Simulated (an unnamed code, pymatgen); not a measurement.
# YbB: diffraction from a script

Wanted: positions, intensities and indices of the lines of YbB. The structure is made up (other elements in a known structure type) and was relaxed with DFT (PBE) in that symmetry; it need not be stable.

Library: pymatgen 2026.9.24; kinematic powder neutron diffraction, constant wavelength, bound coherent scattering lengths of natural elements, Lorentz factor 1/(sin² θ cos θ), nuclear scattering alone.

## Run 1: neutrons of λ = 1.5402 Å (absorption by B left out)

File sample.cif:

```cif
data_sample
_cell_length_a 3.16891
_cell_length_b 3.16891
_cell_length_c 3.16891
_cell_angle_alpha 90.0000
_cell_angle_beta 90.0000
_cell_angle_gamma 90.0000
_space_group_name_H-M_alt 'Pm-3m'
_space_group_IT_number 221
loop_
_space_group_symop_operation_xyz
  'x,y,z'
  '-x,-y,-z'
  '-y,x,z'
  'y,-x,-z'
  '-x,-y,z'
  'x,y,-z'
  'y,-x,z'
  '-y,x,-z'
  'x,-y,-z'
  '-x,y,z'
  '-y,-x,-z'
  'y,x,z'
  '-x,y,-z'
  'x,-y,z'
  'y,x,-z'
  '-y,-x,z'
  'z,x,y'
  '-z,-x,-y'
  'z,-y,x'
  '-z,y,-x'
  'z,-x,-y'
  '-z,x,y'
  'z,y,-x'
  '-z,-y,x'
  '-z,x,-y'
  'z,-x,y'
  '-z,-y,-x'
  'z,y,x'
  '-z,-x,y'
  'z,x,-y'
  '-z,y,x'
  'z,-y,-x'
  'y,z,x'
  '-y,-z,-x'
  'x,z,-y'
  '-x,-z,y'
  '-y,z,-x'
  'y,-z,x'
  '-x,z,y'
  'x,-z,-y'
  '-y,-z,x'
  'y,z,-x'
  '-x,-z,-y'
  'x,z,y'
  'y,-z,-x'
  '-y,z,x'
  'x,-z,y'
  '-x,z,-y'
loop_
_atom_site_label
_atom_site_type_symbol
_atom_site_fract_x
_atom_site_fract_y
_atom_site_fract_z
_atom_site_occupancy
  Yb1 Yb 0.500000 0.500000 0.500000 1
  B1 B 0.000000 0.000000 0.000000 1
```

run.py:

```python
from pymatgen.analysis.diffraction.neutron import NDCalculator
from pymatgen.io.cif import CifParser

s = CifParser("sample.cif", occupancy_tolerance=1.01).parse_structures(primitive=False)[0]
print(s.composition.formula, "|", len(s), "sites | density %.3f g/cm^3" % s.density)
calc = NDCalculator(wavelength=1.5402, debye_waller_factors={"Yb": 0.85, "B": 2.3})
pat = calc.get_pattern(s, two_theta_range=(10, 80))
print("2theta      d       I   hkl x multiplicity")
for tt, d, i, hkls in zip(pat.x, pat.d_hkls, pat.y, pat.hkls):
    if i >= 0.1:
        print("%7.3f %7.4f %7.2f  " % (tt, d, i) + " ".join("(" + " ".join(map(str, h["hkl"])) + ")x%d" % h["multiplicity"] for h in hkls))
```

```console
$ python run.py
```

```text
Yb1 B1 | 2 sites | density 9.594 g/cm^3
2theta      d       I   hkl x multiplicity
 28.129  3.1689   17.94  (1 0 0)x6
 40.202  2.2408  100.00  (1 1 0)x12
 49.785  1.8296    8.62  (1 1 1)x8
 58.161  1.5845   23.72  (2 0 0)x6
 65.831  1.4172   16.76  (2 1 0)x24
 73.064  1.2937   60.85  (2 1 1)x24
```

It took 2 s on 4 threads of Arm Neoverse N1 (shared host), peak memory 0.19 GiB.

6 lines are printed; the strongest is 110 at 40.20° (d = 2.241 Å).

## Run 2: neutrons of λ = 1.5402 Å (absorption by B left out)

Changes to sample.cif:

```diff
@@ -68 +68 @@
-  B1 B 0.000000 0.000000 0.000000 1
+  B1 B 0.000000 0.000000 0.000000 0.8
```

```console
$ python run.py
```

```text
Yb1 B0.8 | 2 sites | density 9.481 g/cm^3
2theta      d       I   hkl x multiplicity
 28.129  3.1689   26.20  (1 0 0)x6
 40.202  2.2408  100.00  (1 1 0)x12
 49.785  1.8296   12.24  (1 1 1)x8
 58.161  1.5845   23.86  (2 0 0)x6
 65.831  1.4172   23.23  (2 1 0)x24
 73.064  1.2937   61.59  (2 1 1)x24
```

Run time: 2 s on 4 threads of Arm Neoverse N1, on a shared host, peak memory 0.19 GiB.

6 lines are printed; the strongest is 110 at 40.20° (d = 2.241 Å), with vacancies on the B site 2, x = 0.2.

**Reading.** The cell of run 1 is cubic, Pm-3m. In the true structure no condition holds for general hkl: the lattice is primitive. The space group sets no further condition on zones or rows. Absences alone leave P23, Pm-3, P432, P-43m and Pm-3m; intensities must choose among them.

[Logs are printed without paths, hosts, clocks, repeated set-up lines and the standing remarks that a program may print on its own settings, such as how far it seeks lower states.]

[A formula made up here can match a known compound.]
